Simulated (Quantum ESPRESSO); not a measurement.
Entries from a set of simulations; values are calculated unless marked as measured.

### The (001) face of hcp Ru (6-atom slab): surface electronic structure

The cell holds 6 atoms: 6 Ru. Cell: a = 2.706 Å, b = 2.706 Å, c = 24.702 Å, α = 90.0°, β = 90.0°, γ = 60.0°. It derives from Ru. How the cell was made: stoichiometric; both faces alike; layers: 6.; then relaxed. Regions: L1, 1 atom (1 Ru); L2, 1 atom (1 Ru); L3, 1 atom (1 Ru); mid, 1 atom (1 Ru); rest, 2 atoms (2 Ru). Vacuum lies along c.

- method: DFT, PBEsol, plane waves, ultrasoft GBRV pseudopotentials, scalar-relativistic
- program: Quantum ESPRESSO 7.5
- settings of one run: cutoff 544.2 eV, 18×18×1 k-mesh, fd occupations, smearing width 0.05 eV, gbrv-pbesol-1.5, 56 bands, spectral half width 0.05 eV, supercell matrix ([1, 0, 0], [0, 1, 0], [0, 0, 1]), primitive lattice ([2.706, 0.0, 0.0], [1.353, 2.343464, 0.0], [0.0, 0.0, 24.70223]) Å, weights of the smooth orbitals' plane-wave coefficients, renormalised
- work function: 5.14 eV
- states held at the top: 0.66 eV at K (50 % on each face); 1.35 eV at M (48 % on each face); 1.94 eV at M (50 % on each face); -2.23 eV at K (50 % on each face)

The Fermi level of the (001) face of hcp Ru (6-atom slab) lies 5.14 eV below the vacuum. 5 levels of weight over 0.3 between −3.0 and 3.0 eV at the labelled points keep to the outer layers (over 36 % in the top region, under 6 % in the middle), as surface states do (in so thin a slab a quantum-well level with a node in the middle can look the same); of these the nearest to the zero is at 0.66 eV (K), an empty state that only inverse or two-photon photoemission would see.

Measured cost of this study's runs, whether or not they are used above (PBEsol, Ru, 6 atoms, cutoff 544.2 eV), on shared hosts:

| program | run | k-mesh | hardware | wall time |
| --- | --- | --- | --- | --- |
| Quantum ESPRESSO's pw.x | relaxation of atoms | 12×12×1 | 4 MPI ranks of Arm Neoverse V2 | 5.8 min |
| Quantum ESPRESSO's pw.x | SCF | 18×18×1 | 4 MPI ranks of Arm Neoverse V2 | 81 s |
| Quantum ESPRESSO's pp.x and average.x | post-processing | 18×18×1 | 1 thread of Arm Neoverse V2 | 1.4 s |
| Quantum ESPRESSO's pw.x | bands at fixed density | – | 4 MPI ranks of Arm Neoverse V2 | 49 s |

Each time is that of one step. Some steps read the files of earlier runs, which need not all be listed here.

[Hosts, paths, dates, database ids (printed as entryN), source tags and the programs' standing remarks are cut or masked in the printed files.]

[Maps of the electrostatic potential energy from the unnamed code leave out the sawtooth potential of an applied field or a dipole correction, so their vacuum need not be flat; work functions include it.]
